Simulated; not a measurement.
# Si (4H polytype, cell built by hand): band edges, effective masses and transport, part 3 of 4

Wanted: the gap, valleys, effective masses and constant-relaxation-time transport of Si (4H polytype, cell built by hand).

DFT r2SCAN, scalar-relativistic, plane waves, PAW; PAW set soft_1.

So far, gap on the ground-state mesh (eV): step 2 (a first look on a coarse mesh) 0.726; step 3 (relaxing cell and atoms, k-mesh 9×9×2, smearing width 0.02 eV) 0.760. The relaxed cell has a = 3.840, c = 12.622 Å (conventional setting).

This is not the structure that Si takes at ambient pressure and room temperature (diamond type); it is a model or a phase of other conditions.

### 5. Bands over the whole zone

Transport needs the bands over the whole zone. They are solved at fixed density on 18×18×4 points, with empty bands.

Contents of input.yaml:

```yaml
crystal:
  lattice:
    - [3.8401996296, 0.0, 0.0]
    - [-1.9200998148, 3.3257104348, 0.0]
    - [0.0, 0.0, 12.6219848337]
  atoms:
    - { symbol: Si, position: [0.6666666667, 0.3333333333, 0.6559173674] }
    - { symbol: Si, position: [0.0, 0.0, 0.9067993384] }
    - { symbol: Si, position: [0.3333333333, 0.6666666667, 0.1559173674] }
    - { symbol: Si, position: [0.0, 0.0, 0.4067993384] }
    - { symbol: Si, position: [0.6666666667, 0.3333333333, 0.8440826326] }
    - { symbol: Si, position: [0.0, 0.0, 0.0932006616] }
    - { symbol: Si, position: [0.3333333333, 0.6666666667, 0.3440826326] }
    - { symbol: Si, position: [0.0, 0.0, 0.5932006616] }
kpoints:
  mp_grid: { grid: [9, 9, 2] }
  band_path:
    path:
      - [[0.0, 0.0, 0.0], [0.5, 0.0, 0.0], [0.33333333, 0.33333333, 0.0], [0.0, 0.0, 0.0], [0.0, 0.0, 0.5], [0.5, 0.0, 0.5], [0.33333333, 0.33333333, 0.5], [0.0, 0.0, 0.5]]
      - [[0.5, 0.0, 0.5], [0.5, 0.0, 0.0]]
      - [[0.33333333, 0.33333333, 0.5], [0.33333333, 0.33333333, 0.0]]
    npoints: 8
hamiltonian:
  xc: r2scan
  pseudopotentials: { kind: paw, paw: { folder: soft_1 } }
scf:
  occupations: { method: gaussian, width: 0.01 }
  n_extra_bands: 14
output:
  eigenvalues: true
  boltztrap: { nscf_kmesh: [18, 18, 4] }
checkpoint:
  read: start.run
  write: ck
  compress: false
  write_wavefunctions: false
  write_every: 100000
```

Launch:

```sh
$ dft run input.yaml --threads 4 --pin off --max-ram 10240MiB --backend cpu --events-out ev --progress --plain --runs-dir out
```

Numbers of over 12 decimals in the logs are rounded to 6 here.

Output:

```text
[...]
Crystal: 8 atoms, lattice volume = 161.200 Å³
Basis set: ecut = 500 eV, 4037 PW (Γ), exchange–correlation on 120×120×384 points (64 copies of the dense FFT grid, shifted against one another)
Bands: 30, of which v1, the nominal top of the filled ones, is band 16 counted from 1 (15 counted from 0)
Symmetry: 24 space group operations
[...]
k-points: 24 of 162
[...]
SCF iter   2: F=-5112.493408 eV  HF=-5112.493408 eV  |F-HF|=1.09e-11  |Δ(HF+E_count)|=   1.09e-6  Δρ=2.00e-7  dr2=5.83e-11  dr2_τ=1.82e-12  ethr=1.00e-12  ⟨swp⟩=9.6  Hψ=3463  notcnv=0
SCF 1 converged in 2 iterations: F = -5112.493408 eV  dr2 = 5.83e-11
[...]
NSCF: frozen V_eff on 75 k-points
[...]
SCF converged after 2 iterations
Free energy (F): -5112.493408 eV
[...]
Internal energy: -5112.493408 eV  (E = F + TS)
E sigma→0 (E₀):  -5112.493408 eV
Fermi energy:    6.579062 eV
[...]
--- Band table (eV; the first three rows and the last of 24) ---
  k-point 0: bands = [... 12 lower, 5.3938, 6.0258, 6.1991, 6.1991, 7.8037, 8.2619, 8.6532, 8.6683, ... 10 higher]
  k-point 1: bands = [... 12 lower, 5.8775, 5.8775, 5.8775, 5.8775, 7.9586, 7.9586, 9.0119, 9.0119, ... 10 higher]
  k-point 2: bands = [... 12 lower, 5.0845, 5.2145, 5.7986, 5.9860, 8.2447, 8.5355, 8.9885, 9.0321, ... 10 higher]
  k-point 23: bands = [... 12 lower, 3.3627, 3.3627, 3.6975, 3.6975, 7.6802, 7.6802, 9.6407, 9.6407, ... 10 higher]
```

It took 42 s on 4 threads of Intel Xeon at 2.50GHz (Skylake/Cascade Lake), shared host; peak memory 0.83 GiB.

The electronic bands at the labelled points (eV, zero at the Fermi level of the run; v1 is the highest filled band, c1 the lowest empty one):

```
    point     v4     v3     v2     v1    c1    c2    c3    c4
        Γ  -1.19  -0.55  -0.38  -0.38  1.23  1.68  2.07  2.09
  halfway  -2.20  -2.19  -1.57  -1.19  0.97  1.69  1.70  2.54
        M  -2.81  -2.73  -2.19  -1.77  0.39  0.61  0.98  1.28
  halfway  -3.35  -3.10  -2.49  -2.47  1.07  1.60  2.13  2.44
        K  -3.98  -3.17  -3.17  -2.35  1.66  2.05  2.05  2.40
  halfway  -3.08  -2.67  -2.15  -1.60  1.76  2.64  2.70  3.13
        Γ  -1.19  -0.55  -0.38  -0.38  1.23  1.68  2.07  2.09
  halfway  -0.98  -0.98  -0.47  -0.47  1.26  1.55  2.19  2.19
        A  -0.70  -0.70  -0.70  -0.70  1.38  1.38  2.43  2.43
  halfway  -1.91  -1.91  -1.55  -1.55  0.96  0.96  2.13  2.13
        L  -2.96  -2.96  -2.15  -2.15  0.58  0.58  1.83  1.83
  halfway  -3.49  -3.49  -2.56  -2.56  1.60  1.60  2.44  2.44
        H  -3.22  -3.22  -2.88  -2.88  1.10  1.10  3.06  3.06
  halfway  -2.60  -2.60  -1.73  -1.73  1.90  1.90  2.57  2.57
        A  -0.70  -0.70  -0.70  -0.70  1.38  1.38  2.43  2.43
jump to L  -2.96  -2.96  -2.15  -2.15  0.58  0.58  1.83  1.83
  halfway  -2.94  -2.48  -2.47  -1.88  0.43  0.76  1.18  1.38
        M  -2.81  -2.73  -2.19  -1.77  0.39  0.61  0.98  1.28
jump to H  -3.22  -3.22  -2.88  -2.88  1.10  1.10  3.06  3.06
  halfway  -3.76  -3.01  -3.01  -2.63  1.41  1.41  2.07  3.33
        K  -3.98  -3.17  -3.17  -2.35  1.66  2.05  2.05  2.40
```

On this path the gap is indirect, 0.76 eV, with the valence top at Γ and the conduction bottom between Γ and M. The least direct gap is 1.60 eV.

### 6. Locating the extrema

An extremum need not lie on a mesh point. Small steps around each candidate give slope and curvature, and a Newton step moves towards the true extremum.

input.yaml, the sections that differ from step 5:

```yaml
kpoints:
  mp_grid: { grid: [9, 9, 2] }
output:
  eigenvalues: true
  eigenstates:
    kpoints:
      - [0.0, 0.444444444, 0.0]
      - [0.032075015, 0.428406937, 0.0]
      - [0.0, 0.472222222, 0.0]
      - [0.0, 0.444444444, 0.105424299]
      - [0.022680461, 0.452746069, 0.0]
      - [0.022680461, 0.413462359, 0.0]
      - [0.022680461, 0.433104214, 0.074546236]
      - [0.022680461, 0.433104214, -0.074546236]
      - [0.0, 0.464086299, 0.074546236]
      - [0.0, 0.464086299, -0.074546236]
      - [-0.032075015, 0.460481952, 0.0]
      - [0.0, 0.416666667, 0.0]
      - [0.0, 0.444444444, -0.105424299]
      - [-0.022680461, 0.43614282, 0.0]
      - [-0.022680461, 0.47542653, 0.0]
      - [-0.022680461, 0.455784675, -0.074546236]
      - [-0.022680461, 0.455784675, 0.074546236]
      - [0.0, 0.424802589, -0.074546236]
      - [0.0, 0.424802589, 0.074546236]
# crystal, hamiltonian, scf, checkpoint: as in step 5
```

Output:

```text
[...]
Crystal: 8 atoms, lattice volume = 161.200 Å³
Basis set: ecut = 500 eV, 4037 PW (Γ), exchange–correlation on 120×120×384 points (64 copies of the dense FFT grid, shifted against one another)
Bands: 30, of which v1, the nominal top of the filled ones, is band 16 counted from 1 (15 counted from 0)
Symmetry: 24 space group operations
[...]
k-points: 24 of 162
[...]
SCF iter   2: F=-5112.493408 eV  HF=-5112.493408 eV  |F-HF|=1.09e-11  |Δ(HF+E_count)|=   1.09e-6  Δρ=2.00e-7  dr2=5.83e-11  dr2_τ=1.82e-12  ethr=1.00e-12  ⟨swp⟩=9.6  Hψ=3463  notcnv=0
SCF 1 converged in 2 iterations: F = -5112.493408 eV  dr2 = 5.83e-11
[...]
SCF converged after 2 iterations
Free energy (F): -5112.493408 eV
[...]
Internal energy: -5112.493408 eV  (E = F + TS)
E sigma→0 (E₀):  -5112.493408 eV
Fermi energy:    6.579062 eV
[...]
--- Band table (eV; the first three rows and the last of 24) ---
  k-point 0: bands = [... 12 lower, 5.3938, 6.0258, 6.1991, 6.1991, 7.8037, 8.2619, 8.6532, 8.6683, ... 10 higher]
  k-point 1: bands = [... 12 lower, 5.8775, 5.8775, 5.8775, 5.8775, 7.9586, 7.9586, 9.0119, 9.0119, ... 10 higher]
  k-point 2: bands = [... 12 lower, 5.0845, 5.2145, 5.7986, 5.9860, 8.2447, 8.5355, 8.9885, 9.0321, ... 10 higher]
  k-point 23: bands = [... 12 lower, 3.3627, 3.3627, 3.6975, 3.6975, 7.6802, 7.6802, 9.6407, 9.6407, ... 10 higher]
```

Elapsed: 13 s, on 4 threads; peak memory 0.8 GiB; 37 s of CPU time.

### 7. Search between mesh points

input.yaml, the sections that differ from step 6:

```yaml
output:
  eigenvalues: true
  eigenstates:
    kpoints:
      - [0.0, 0.45425062, 0.0]
      - [0.010691672, 0.448904784, 0.0]
      - [0.0, 0.463509879, 0.0]
      - [0.0, 0.45425062, 0.035141433]
      - [0.007560154, 0.457017828, 0.0]
      - [0.007560154, 0.443923258, 0.0]
      - [0.007560154, 0.450470543, 0.024848745]
      - [0.007560154, 0.450470543, -0.024848745]
      - [0.0, 0.460797905, 0.024848745]
      - [0.0, 0.460797905, -0.024848745]
      - [-0.010691672, 0.459596456, 0.0]
      - [0.0, 0.44499136, 0.0]
      - [0.0, 0.45425062, -0.035141433]
      - [-0.007560154, 0.451483411, 0.0]
      - [-0.007560154, 0.464577981, 0.0]
      - [-0.007560154, 0.458030696, -0.024848745]
      - [-0.007560154, 0.458030696, 0.024848745]
      - [0.0, 0.447703335, -0.024848745]
      - [0.0, 0.447703335, 0.024848745]
# crystal, kpoints, hamiltonian, scf, checkpoint: as in step 6
```

Output:

```text
[...]
Crystal: 8 atoms, lattice volume = 161.200 Å³
Basis set: ecut = 500 eV, 4037 PW (Γ), exchange–correlation on 120×120×384 points (64 copies of the dense FFT grid, shifted against one another)
Bands: 30, of which v1, the nominal top of the filled ones, is band 16 counted from 1 (15 counted from 0)
Symmetry: 24 space group operations
[...]
k-points: 24 of 162
[...]
--- Band table (eV; the first three rows and the last of 24) ---
  k-point 0: bands = [... 12 lower, 5.3938, 6.0258, 6.1991, 6.1991, 7.8037, 8.2619, 8.6532, 8.6683, ... 10 higher]
  k-point 1: bands = [... 12 lower, 5.8775, 5.8775, 5.8775, 5.8775, 7.9586, 7.9586, 9.0119, 9.0119, ... 10 higher]
  k-point 2: bands = [... 12 lower, 5.0845, 5.2145, 5.7986, 5.9860, 8.2447, 8.5355, 8.9885, 9.0321, ... 10 higher]
  k-point 23: bands = [... 12 lower, 3.3627, 3.3627, 3.6975, 3.6975, 7.6802, 7.6802, 9.6407, 9.6407, ... 10 higher]
[key lines of the parts left out:]
SCF converged after 2 iterations
Free energy (F): -5112.493408 eV
Fermi energy:    6.579062 eV
```

It took 14 s on 4 threads; peak memory 0.8 GiB; 38 s of CPU time.

### 8. Curvature at the band edges

The curvature is taken from levels at small steps around each extremum, in 13 directions and at two step lengths.

input.yaml, the sections that differ from step 7:

```yaml
output:
  eigenvalues: true
  eigenstates:
    kpoints:
      - [0.0, 0.455155673, 0.0]
      - [0.004889494, 0.452710926, 0.0]
      - [0.0, 0.459390099, 0.0]
      - [0.0, 0.455155673, 0.01607081]
      - [0.003457394, 0.456421167, 0.0]
      - [0.003457394, 0.450432784, 0.0]
      - [0.003457394, 0.453426976, 0.011363779]
      - [0.003457394, 0.453426976, -0.011363779]
      [... 204 more points cut here ...]
# crystal, kpoints, hamiltonian, scf, checkpoint: as in step 7
```

Output:

```text
[...]
Crystal: 8 atoms, lattice volume = 161.200 Å³
Basis set: ecut = 500 eV, 4037 PW (Γ), exchange–correlation on 120×120×384 points (64 copies of the dense FFT grid, shifted against one another)
Bands: 30, of which v1, the nominal top of the filled ones, is band 16 counted from 1 (15 counted from 0)
Symmetry: 24 space group operations
[...]
k-points: 24 of 162
[...]
SCF iter   2: F=-5112.493408 eV  HF=-5112.493408 eV  |F-HF|=1.09e-11  |Δ(HF+E_count)|=   1.09e-6  Δρ=2.00e-7  dr2=5.83e-11  dr2_τ=1.82e-12  ethr=1.00e-12  ⟨swp⟩=9.6  Hψ=3463  notcnv=0
SCF 1 converged in 2 iterations: F = -5112.493408 eV  dr2 = 5.83e-11
[...]
SCF converged after 2 iterations
Free energy (F): -5112.493408 eV
[...]
Internal energy: -5112.493408 eV  (E = F + TS)
E sigma→0 (E₀):  -5112.493408 eV
Fermi energy:    6.579062 eV
[...]
--- Band table (eV; the first three rows and the last of 24) ---
  k-point 0: bands = [... 12 lower, 5.3938, 6.0258, 6.1991, 6.1991, 7.8037, 8.2619, 8.6532, 8.6683, ... 10 higher]
  k-point 1: bands = [... 12 lower, 5.8775, 5.8775, 5.8775, 5.8775, 7.9586, 7.9586, 9.0119, 9.0119, ... 10 higher]
  k-point 2: bands = [... 12 lower, 5.0845, 5.2145, 5.7986, 5.9860, 8.2447, 8.5355, 8.9885, 9.0321, ... 10 higher]
  k-point 23: bands = [... 12 lower, 3.3627, 3.3627, 3.6975, 3.6975, 7.6802, 7.6802, 9.6407, 9.6407, ... 10 higher]
```

Run time: 49 s. Hardware: 4 threads; peak memory 1.1 GiB; 2.8 min of CPU time.

Numbers from this step:

```
gap                             : 0.7585 eV
least direct gap at the extrema : 1.605 eV
```

Principal masses from central differences at 0.008 and 0.03 1/Å; none where several bands meet, where no mass tensor could be fitted or where the gap at the point is too small for a parabola. Band extrema:

```
      band     point      k1      k2    k3  valleys in the zone  degeneracy  E - E_VBM (eV)  direct gap there (eV)  m1 (m_e)  m2 (m_e)  m3 (m_e)  DOS mass of one valley (m_e)  conductivity mass (m_e)  non-parabolicity (1/eV)
conduction  Γ-M 0.91       0  0.4552     0                    6           1          0.7585                   2.13     0.118      1.16      1.49                          0.59                    0.301                     0.69
conduction         H  0.3333  0.3333  -0.5                    2           2           1.481                  3.983         -         -         -                             -                        -                        -
conduction         Γ       0       0     0                    1           1           1.605                  1.605     0.128     0.128       1.6                         0.297                    0.184                        -
   valence         Γ       0       0     0                    1           2               0                  1.605         -         -         -                             -                        -                        -
```

Cartesian directions of the cell. Directional masses, by row:

| band | point | branch from the edge | offset from the edge (eV) | m along 100 (m_e) | m along 010 (m_e) | m along 001 (m_e) | m along 110 (m_e) | m along 101 (m_e) | m along 011 (m_e) | m along 111 (m_e) |
| --- | --- | --- | --- | --- | --- | --- | --- | --- | --- | --- |
| conduction | Γ-M 0.91 | 1 | 0 | 0.119 | 1.18 | 1.47 | 0.214 | 0.22 | 1.34 | 0.3 |
| conduction | H | 1 | 0 | 0.474 | 0.474 | 0.181 | 0.474 | 0.443 | 0.443 | 0.562 |
| conduction | H | 2 | 0 | 0.474 | 0.474 | 0.181 | 0.474 | 0.186 | 0.186 | 0.212 |
| conduction | Γ | 1 | 0 | 0.128 | 0.128 | 1.56 | 0.128 | 0.237 | 0.237 | 0.184 |
| valence | Γ | 1 | 0 | 0.743 | 0.756 | 0.59 | 0.749 | 0.664 | 0.667 | 0.691 |
| valence | Γ | 2 | 0 | 0.132 | 0.132 | 0.59 | 0.132 | 0.216 | 0.216 | 0.178 |

Band alignment, in eV, zero at the valence-band maximum:

|  | energy (eV) |
| --- | --- |
| conduction Γ-M 0.91 | 0.76 |
| conduction H | 1.48 |
| conduction H | 1.48 |
| conduction Γ | 1.60 |
| valence Γ | 0.00 |
| valence Γ | 0.00 |

The refined gap is 0.758 eV, within a few meV of the value on the ground-state mesh.

[end of part 3 of 4]

[Launcher and loader lines and one remark on files are left out of these logs.]

[Logs are printed without paths, hosts, clocks, repeated set-up lines and the standing remarks that a program may print on its own settings, such as how far it seeks lower states.]

[Hosts, paths, dates, database ids (printed as entryN), source tags and the programs' standing remarks are cut or masked in the printed files.]
